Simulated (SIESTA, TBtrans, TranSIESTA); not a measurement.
# Sn chain with one bond drawn out by 0.3 Å: electron transport, first of a series, part 3 of 3

Aim: the trend of the conductance over a series that starts from Sn chain with one bond drawn out by 0.3 Å. The current runs along the third cell vector; the first and last atoms are layers of the leads.

SIESTA 5.4.2, TranSIESTA 5.4.2 and TBtrans 5.4.2; PBEsol, numerical atomic orbitals (SZP), PseudoDojo norm-conserving files converted to PSML; Green functions with half-infinite leads (the session's first sound run).

So far, transmission at the Fermi level: step 4 (T(E) at 0 V, case stretch 0.3 Å) 2.81; step 6 (another cell, case stretch 0.7 Å) 2.06; step 8 (another cell, case stretch 1.2 Å) 1.00.

## (10) Transmission at zero bias, case stretch 1.8 Å

This step: PBEsol, numerical atomic orbitals (SZP), PseudoDojo norm-conserving files converted to PSML; open system by non-equilibrium Green functions (TBtrans 5.4.2).

Contents of TBT.fdf:

```
TS.Voltage 0 eV
%block TBT.k
  1 0 0 0.0
  0 1 0 0.0
  0 0 1 0.0
%endblock TBT.k
%block TBT.Contour.line
  from -2.0125 eV to 2.0125 eV
  delta 0.025 eV
  method mid-rule
%endblock TBT.Contour.line
TBT.T.Bulk true
TBT.DOS.Gf true
TBT.T.Eig 3
TBT.Elecs.Eta 0.0001 eV
TBT.DOS.A true
TBT.Current.Orb true
%include DEV.fdf
```

Launch:

```sh
$ OMP_NUM_THREADS=1 mpirun -n 2 tbtrans TBT.fdf > s3.tbt0.out
```

Log:

```text
[set-up: chosen lines alone; mixer, timer, moment and ruler lines and repeats of a warning are left out throughout]
                           *  WELCOME TO TBtrans  *
reinit: Reading from file TBT.fdf
reinit: System Label: DEV
tbt: Number of transport k-points = 1
tbt: Electronic temperature (reference)             =  300.0000 K
tbt: No applied bias
tbt:           >> Electrodes <<
tbt: >> Left
tbt:   Chemical shift                               =    0.000000 eV
tbt:   Electronic temperature                       =  300.000000 K
[...]
tbt:   Chemical shift                               =    0.000000 eV
tbt:   Electronic temperature                       =  300.000000 K
tbt:   Electrode self-energy imaginary Eta          =  0.1000E-03 eV
ts:              >> TBtrans contour <<
 Left principal cell is perfect!
 Right principal cell is perfect!
Region (4): [A]-device
  [ 4 -- 7 ]
  [ 1 -- 3 ]
  [ 4 -- 5 ]
  [ 8 -- 10 ]
  [ 6 -- 7 ]
Region (3): [TRI] device region
tbt: [memory] sum of electrode and sparse: 427.523 kB
tbt: Estimated file size of DEV.TBT.nc: 1.585 MB
[...]
Currents (ensure entire Fermi function window):
Left -> Right, V [V] / I [A]:  0.00000     V /  0.00000     A
Left -> Right, V [V] / P [W]:  0.00000     V /  0.00000     W
```

Elapsed: 1.4 s, on 2 MPI ranks of Arm Neoverse V2, shared host; peak memory 0.19 GiB.

One spin. The transmission by energy, zero at the Fermi level:

```tsv
energy (eV)	transmission
-2.000	0.0814
-1.800	0.0921
-1.600	0.103
-1.400	0.113
-1.200	0.124
-1.000	0.135
-0.800	0.147
-0.600	0.172
-0.400	0.222
-0.200	0.275
0.000	0.298
0.200	0.301
0.400	0.301
0.600	0.304
0.800	0.310
1.000	0.320
1.200	0.331
1.400	0.344
1.600	0.360
1.800	0.376
2.000	0.394
```

The conductance is 0.297 G0, 0.11 times that of the case stretch 0.3 Å. The largest eigenchannels at the Fermi level pass 0.19, 0.053 and 0.053. The thermopower is negative, since T(E) rises through the Fermi level.

## (11) The junction at zero bias, case stretch 2.5 Å

This step: PBEsol, numerical atomic orbitals (SZP), PseudoDojo norm-conserving files converted to PSML; open system by non-equilibrium Green functions (TranSIESTA 5.4.2).

Changed here: stretch 2.5 Å.

Contents of DEV.fdf:

```
SystemLabel DEV
NumberOfAtoms 10
NumberOfSpecies 1
%block ChemicalSpeciesLabel
  1 50 Sn
%endblock ChemicalSpeciesLabel
LatticeConstant 1.0 Ang
%block LatticeVectors
  9.000000 0.000000 0.000000
  0.000000 9.000000 0.000000
  0.000000 0.000000 30.000000
%endblock LatticeVectors
AtomicCoordinatesFormat Ang
%block AtomicCoordinatesAndAtomicSpecies
  4.500000 4.500000 1.375000 1
  4.500000 4.500000 4.125000 1
  4.500000 4.500000 6.875000 1
  4.500000 4.500000 9.625000 1
  4.500000 4.500000 12.375000 1
  4.500000 4.500000 17.625000 1
  4.500000 4.500000 20.375000 1
  4.500000 4.500000 23.125000 1
  4.500000 4.500000 25.875000 1
  4.500000 4.500000 28.625000 1
%endblock AtomicCoordinatesAndAtomicSpecies
XC.Functional GGA
XC.Authors PBEsol
PAO.BasisSize SZP
PAO.EnergyShift 0.01 Ry
PAO.SplitNorm 0.15
Mesh.Cutoff 250 Ry
ElectronicTemperature 300 K
Spin non-polarized
MaxSCFIterations 200
SCF.MustConverge true
SCF.DM.Tolerance 0.002
SCF.H.Tolerance 0.03 eV
TS.SCF.DM.Tolerance 0.0001
TS.SCF.H.Tolerance 2.205e-04 Ry
SCF.Mixer.Method Pulay
SCF.Mixer.Weight 0.1
SCF.Mixer.History 10
WriteMullikenPop 1
%block kgrid.MonkhorstPack
  1 0 0 0.0
  0 1 0 0.0
  0 0 5 0.0
%endblock kgrid.MonkhorstPack
%block TS.Elecs
  Left
  Right
%endblock TS.Elecs
%block TS.Elec.Left
  HS ELEC.TSHS
  DM-init bulk
  chemical-potential Left
  semi-inf-direction -A3
  electrode-position 1
  bulk true
  Eta 0.0001 eV
  Out-of-core true
  tbt.Out-of-core false
%endblock TS.Elec.Left
%block TS.Elec.Right
  HS ELEC.TSHS
  DM-init bulk
  chemical-potential Right
  semi-inf-direction +A3
  electrode-position end -1
  bulk true
  Eta 0.0001 eV
  Out-of-core true
  tbt.Out-of-core false
%endblock TS.Elec.Right
%block TS.ChemPots
  Left
  Right
%endblock TS.ChemPots
%block TS.ChemPot.Left
  mu V/2
  contour.eq
    begin
      C-Left
      T-Left
    end
%endblock TS.ChemPot.Left
%block TS.Contour.C-Left
  part circle
  from -50.0 eV + V/2 to -10 kT + V/2
  points 25
  method g-legendre
%endblock TS.Contour.C-Left
%block TS.Contour.T-Left
  part tail
  from prev to inf
  points 10
  method g-fermi
%endblock TS.Contour.T-Left
%block TS.ChemPot.Right
  mu -V/2
  contour.eq
    begin
      C-Right
      T-Right
    end
%endblock TS.ChemPot.Right
%block TS.Contour.C-Right
  part circle
  from -50.0 eV - V/2 to -10 kT - V/2
  points 25
  method g-legendre
%endblock TS.Contour.C-Right
%block TS.Contour.T-Right
  part tail
  from prev to inf
  points 10
  method g-fermi
%endblock TS.Contour.T-Right
TS.Elecs.Neglect.Principal true
TS.Contours.Eq.Pole 2.5 eV
%block TS.Contours.nEq
  neq
%endblock TS.Contours.nEq
%block TS.Contour.nEq.neq
  part line
  from -|V|/2 - 5 kT to |V|/2 + 5 kT
  delta 0.02 eV
  method mid-rule
%endblock TS.Contour.nEq.neq
SaveElectrostaticPotential true
DM.UseSaveDM true
SolutionMethod transiesta
TS.Voltage 0 eV
TS.SCF.dQ.Converge false
TS.Contours.nEq.Eta 0.005 eV
```

Launch:

```sh
$ OMP_NUM_THREADS=1 mpirun -n 2 siesta DEV.fdf > s4.scf0.out
```

Log:

```text
[...]
initatomlists: Number of atoms, orbitals, and projectors:     10   140   180
siesta: k-grid: Number of k-points = 3
ts: Voltage                                         =    0.0000 Volts
Attempting to read DM, EDM from TSDE file... Failed...
Attempting to read DM from file... Failed...
InitMesh: MESH = 90 x 90 x 288 = 2332800
[...]
iscf     Eharris(eV)        E_KS(eV)     FreeEng(eV)     dDmax    Ef(eV) dHmax(eV)
[...]
ts-scf:   11   -25400.912227   -25400.850450   -25400.850450  0.001657 -4.412210  0.013262
[...]
ts-q:    55.047    41.131     0.892    41.131     0.892 -0.371E-01
ts-scf:   14   -25400.844232   -25400.842621   -25400.842621  0.000042 -4.412210  0.000606
[...]
SCF Convergence by DM+H criterion
max |DM_out - DM_in|         :     0.0000415852
max |H_out - H_in|      (eV) :     0.0006058999
     Q(TS) - Q(dev)          :    -0.0371239397
SCF cycle converged after 14 iterations
Total charge                  [Q]  :    139.96288
Excess charge                [dQ]  : -3.71239E-02
siesta:         Total =  -21365.644551
siesta:         Fermi =      -4.412210
dhscf: Vacuum level (max, mean) =    0.041296   -0.134375 eV
Job completed
```

It took 29 s on 2 MPI ranks; peak memory 0.66 GiB.

The open region is not held to a fixed charge; it ends 0.037 electron under neutrality, which can shift levels.

## (12) Transmission at zero bias, case stretch 2.5 Å

This step: PBEsol, numerical atomic orbitals (SZP), PseudoDojo norm-conserving files converted to PSML; open system by non-equilibrium Green functions (TBtrans 5.4.2).

TBT.fdf is that of step 10.

Launch:

```sh
$ OMP_NUM_THREADS=1 mpirun -n 2 tbtrans TBT.fdf > s4.tbt0.out
```

Log:

```text
[set-up: chosen lines alone; mixer, timer, moment and ruler lines and repeats of a warning are left out throughout]
                           *  WELCOME TO TBtrans  *
reinit: Reading from file TBT.fdf
reinit: System Label: DEV
tbt: Number of transport k-points = 1
tbt: Electronic temperature (reference)             =  300.0000 K
tbt: No applied bias
tbt:           >> Electrodes <<
tbt: >> Left
tbt:   Chemical shift                               =    0.000000 eV
tbt:   Electronic temperature                       =  300.000000 K
[...]
tbt:   Chemical shift                               =    0.000000 eV
tbt:   Electronic temperature                       =  300.000000 K
tbt:   Electrode self-energy imaginary Eta          =  0.1000E-03 eV
ts:              >> TBtrans contour <<
 Left principal cell is perfect!
 Right principal cell is perfect!
Region (4): [A]-device
  [ 4 -- 7 ]
  [ 1 -- 3 ]
  [ 4 -- 5 ]
  [ 8 -- 10 ]
  [ 6 -- 7 ]
Region (3): [TRI] device region
tbt: [memory] sum of electrode and sparse: 426.508 kB
tbt: Estimated file size of DEV.TBT.nc: 1.573 MB
[...]
Currents (ensure entire Fermi function window):
Left -> Right, V [V] / I [A]:  0.00000     V /  0.00000     A
Left -> Right, V [V] / P [W]:  0.00000     V /  0.00000     W
```

Elapsed: 1.4 s, on 2 MPI ranks; peak memory 0.2 GiB.

One spin. The transmission by energy, zero at the Fermi level:

energy (eV), transmission and a bar from the least value:
```
   -2.000      0.010 
   -1.900      0.011 
   -1.800      0.012 #
   -1.700      0.013 #
   -1.600      0.014 #
   -1.500      0.015 ##
   -1.400      0.016 ##
   -1.300      0.018 ##
   -1.200      0.019 ###
   -1.100      0.020 ###
   -1.000      0.021 ####
   -0.900      0.023 ####
   -0.800      0.024 ####
   -0.700      0.026 #####
   -0.600      0.028 ######
   -0.500      0.032 #######
   -0.400      0.035 ########
   -0.300      0.040 #########
   -0.200      0.044 ###########
   -0.100      0.047 ############
    0.000      0.049 #############
    0.100      0.051 #############
    0.200      0.053 ##############
    0.300      0.054 ##############
    0.400      0.056 ###############
    0.500      0.058 ###############
    0.600      0.060 ################
    0.700      0.062 #################
    0.800      0.064 #################
    0.900      0.066 ##################
    1.000      0.069 ###################
    1.100      0.072 ####################
    1.200      0.075 #####################
    1.300      0.078 ######################
    1.400      0.081 #######################
    1.500      0.084 ########################
    1.600      0.088 #########################
    1.700      0.091 ##########################
    1.800      0.095 ###########################
    1.900      0.099 #############################
    2.000      0.103 ##############################
```

The conductance is 0.0491 G0, 0.018 times that of the case stretch 0.3 Å. The largest eigenchannels at the Fermi level pass 0.038, 0.0058 and 0.0058. The thermopower is negative, since T(E) rises through the Fermi level.

## (13) Self-consistent junction, 0 V, box 9 × 9 × 30.7 Å, case stretch 3.2 Å

This step: PBEsol, numerical atomic orbitals (SZP), PseudoDojo norm-conserving files converted to PSML; open system by non-equilibrium Green functions (TranSIESTA 5.4.2).

Changed here: stretch 3.2 Å.

DEV.fdf: that of step 11 with these lines changed.

```diff
@@ -10,3 +10,3 @@
   0.000000 9.000000 0.000000
-  0.000000 0.000000 30.000000
+  0.000000 0.000000 30.700000
 %endblock LatticeVectors
@@ -19,7 +19,7 @@
   4.500000 4.500000 12.375000 1
-  4.500000 4.500000 17.625000 1
-  4.500000 4.500000 20.375000 1
-  4.500000 4.500000 23.125000 1
-  4.500000 4.500000 25.875000 1
-  4.500000 4.500000 28.625000 1
+  4.500000 4.500000 18.325000 1
+  4.500000 4.500000 21.075000 1
+  4.500000 4.500000 23.825000 1
+  4.500000 4.500000 26.575000 1
+  4.500000 4.500000 29.325000 1
 %endblock AtomicCoordinatesAndAtomicSpecies
```

Launch:

```sh
$ OMP_NUM_THREADS=1 mpirun -n 2 siesta DEV.fdf > s5.scf0.out
```

Log:

```text
[...]
initatomlists: Number of atoms, orbitals, and projectors:     10   140   180
siesta: k-grid: Number of k-points = 3
ts: Voltage                                         =    0.0000 Volts
Attempting to read DM, EDM from TSDE file... Failed...
Attempting to read DM from file... Failed...
InitMesh: MESH = 90 x 90 x 300 = 2430000
[...]
iscf     Eharris(eV)        E_KS(eV)     FreeEng(eV)     dDmax    Ef(eV) dHmax(eV)
[...]
ts-scf:   11   -25400.931156   -25400.796466   -25400.796466  0.003419 -4.411682  0.004195
[...]
ts-q:    55.045    41.131     0.893    41.131     0.893 -0.390E-01
ts-scf:   14   -25400.793816   -25400.796038   -25400.796038  0.000064 -4.411682  0.000791
[...]
SCF Convergence by DM+H criterion
max |DM_out - DM_in|         :     0.0000635912
max |H_out - H_in|      (eV) :     0.0007909091
     Q(TS) - Q(dev)          :    -0.0389819173
SCF cycle converged after 14 iterations
Total charge                  [Q]  :    139.96102
Excess charge                [dQ]  : -3.89819E-02
siesta:         Total =  -21365.597968
siesta:         Fermi =      -4.411682
dhscf: Vacuum level (max, mean) =    0.041292   -0.160734 eV
Job completed
```

The job ended after 30 s (2 MPI ranks; peak memory 0.68 GiB).

The open region is not held to a fixed charge; it ends 0.039 electron under neutrality, which can shift levels.

## (14) Transmission at zero bias, box 9 × 9 × 30.7 Å, case stretch 3.2 Å

This step: PBEsol, numerical atomic orbitals (SZP), PseudoDojo norm-conserving files converted to PSML; open system by non-equilibrium Green functions (TBtrans 5.4.2).

TBT.fdf is that of step 12.

Launch:

```sh
$ OMP_NUM_THREADS=1 mpirun -n 2 tbtrans TBT.fdf > s5.tbt0.out
```

Log:

```text
[set-up: chosen lines alone; mixer, timer, moment and ruler lines and repeats of a warning are left out throughout]
                           *  WELCOME TO TBtrans  *
reinit: Reading from file TBT.fdf
reinit: System Label: DEV
tbt: Number of transport k-points = 1
tbt: Electronic temperature (reference)             =  300.0000 K
tbt: No applied bias
tbt:           >> Electrodes <<
tbt: >> Left
tbt:   Chemical shift                               =    0.000000 eV
tbt:   Electronic temperature                       =  300.000000 K
[...]
tbt:   Chemical shift                               =    0.000000 eV
tbt:   Electronic temperature                       =  300.000000 K
tbt:   Electrode self-energy imaginary Eta          =  0.1000E-03 eV
ts:              >> TBtrans contour <<
 Left principal cell is perfect!
 Right principal cell is perfect!
Region (4): [A]-device
  [ 4 -- 7 ]
  [ 1 -- 3 ]
  [ 4 -- 5 ]
  [ 8 -- 10 ]
  [ 6 -- 7 ]
Region (4): [TRI] device region
tbt: [memory] sum of electrode and sparse: 395.633 kB
tbt: Estimated file size of DEV.TBT.nc: 1.197 MB
[...]
Currents (ensure entire Fermi function window):
Left -> Right, V [V] / I [A]:  0.00000     V /  0.00000     A
Left -> Right, V [V] / P [W]:  0.00000     V /  0.00000     W
```

It took 1.4 s on 2 MPI ranks; peak memory 0.2 GiB.

One spin. Transmission against energy, zero at the Fermi level:

```tsv
energy (eV)	transmission
-2.000	8.5e-4
-1.900	9.5e-4
-1.800	0.00106
-1.700	0.00117
-1.600	0.00129
-1.500	0.00142
-1.400	0.00155
-1.300	0.00170
-1.200	0.00186
-1.100	0.00203
-1.000	0.00221
-0.900	0.00241
-0.800	0.00262
-0.700	0.00286
-0.600	0.00314
-0.500	0.00349
-0.400	0.00390
-0.300	0.00436
-0.200	0.00482
-0.100	0.00526
0.000	0.00567
0.100	0.00606
0.200	0.00645
0.300	0.00686
0.400	0.00729
0.500	0.00775
0.600	0.00824
0.700	0.00877
0.800	0.00934
0.900	0.00994
1.000	0.0106
1.100	0.0113
1.200	0.0120
1.300	0.0128
1.400	0.0136
1.500	0.0145
1.600	0.0154
1.700	0.0164
1.800	0.0174
1.900	0.0185
2.000	0.0197
```

The conductance is 0.00566 G0, 0.0020 times that of the case stretch 0.3 Å. The largest eigenchannels at the Fermi level pass 0.0049, 3.8e-4 and 3.8e-4. The thermopower is negative, since T(E) rises through the Fermi level. By hand: Mott's formula S = −(π²k²T/3e) d ln T/dE has the factor 7.33 µV/K × eV at 300 K; T(−0.05 eV) = 0.005466 and T(+0.05 eV) = 0.005863 give a slope of 0.702 per eV and S ≈ -5.14 µV/K, against -5.17 from the full integral.

## (15) The series together

Results by setting:

```tsv
case	conductance (G₀)	thermopower (μV/K)
stretch 0.3 Å	2.807	0.09616
stretch 0.7 Å	2.062	0.3540
stretch 1.2 Å	0.9987	0.09205
stretch 1.8 Å	0.2974	-1.268
stretch 2.5 Å	0.04914	-3.142
stretch 3.2 Å	0.005664	-5.166
```

The runs together. Table of transmission by energy, zero at the Fermi level:

```tsv
energy (eV)	stretch 0.3 Å	stretch 0.7 Å	stretch 1.2 Å	stretch 1.8 Å	stretch 2.5 Å	stretch 3.2 Å
-2.000	0.949	0.708	0.324	0.0814	0.0104	8.5e-4
-1.800	0.952	0.725	0.348	0.0921	0.0123	0.00106
-1.600	0.954	0.739	0.369	0.103	0.0143	0.00129
-1.400	0.956	0.751	0.389	0.113	0.0165	0.00155
-1.200	0.958	0.762	0.408	0.124	0.0188	0.00186
-1.000	0.960	0.772	0.426	0.135	0.0214	0.00221
-0.800	1.07	0.792	0.444	0.147	0.0242	0.00262
-0.600	2.45	1.27	0.553	0.172	0.0283	0.00314
-0.400	2.74	1.80	0.776	0.222	0.0355	0.00390
-0.200	2.80	2.03	0.956	0.275	0.0437	0.00482
-0.075	2.81	2.07	0.997	0.293	0.0475	0.00536
-0.050	2.81	2.07	1.000	0.295	0.0481	0.00547
-0.025	2.81	2.07	1.00	0.297	0.0487	0.00557
0.000	2.81	2.06	1.00	0.298	0.0492	0.00567
0.200	2.79	2.01	0.972	0.301	0.0527	0.00645
0.400	2.77	1.94	0.932	0.301	0.0559	0.00729
0.600	2.75	1.88	0.901	0.304	0.0597	0.00824
0.800	2.73	1.83	0.885	0.310	0.0641	0.00934
1.000	2.71	1.80	0.880	0.320	0.0691	0.0106
1.200	2.70	1.79	0.884	0.331	0.0747	0.0120
1.400	2.69	1.79	0.896	0.344	0.0809	0.0136
1.600	2.69	1.80	0.915	0.360	0.0878	0.0154
1.800	2.69	1.81	0.937	0.376	0.0952	0.0174
2.000	2.69	1.83	0.960	0.394	0.103	0.0197
```

## (16) Trend over the series

This step: conductance over a series of junctions (SIESTA post-processed).

The members are gathered to read the trend.

The conductance by stretch:

```tsv
stretch (Å)	conductance (G0 = 2e²/h, a cell)
0.30	2.81
0.70	2.06
1.20	0.999
1.80	0.297
2.50	0.0491
3.20	0.00566
```

Table of thermopower by stretch:

```tsv
stretch (Å)	thermopower (μV/K)
0.30	0.0962
0.70	0.354
1.20	0.0920
1.80	-1.27
2.50	-3.14
3.20	-5.17
```

## (17) Summary of results

| Item | Value |
| --- | --- |
| conductance, stretch 0.3 Å | 2.81 G₀ |
| conductance, stretch 3.2 Å | 0.00566 G₀ |

In words: The conductance goes from 2.81 to 0.00566 G0 as the stretch goes from 0.3 to 3.2 Å, falling at every step. In the case stretch 0.3 Å the junction passes 94 % of what the lead's channels allow, close to ballistic. The geometry stands as built, unrelaxed; at zero bias the first case bears forces up to 0.90 eV/Å on atoms away from the electrode layers. The gap nears the reach of the confined orbitals, which cut the vacuum tails short, so tunnelling comes out too weak there. The leads are evenly spaced chains of single atoms, an idealisation: real ones can dimerise or buckle, and some carry moments. Of the session's 19 records, 5 are not shown: repeated electrode runs and relaxations, cycles of the same form as earlier ones, some side tests of settings, or summaries that rest on unsound runs.

[Logs are printed without paths, hosts, clocks, repeated set-up lines and the standing remarks that a program may print on its own settings, such as how far it seeks lower states.]

[Hosts, paths, dates, database ids (printed as entryN), source tags and the programs' standing remarks are cut or masked in the printed files.]

[The hand estimate by Mott's formula is printed only where it lies within 25 % of the full integral.]
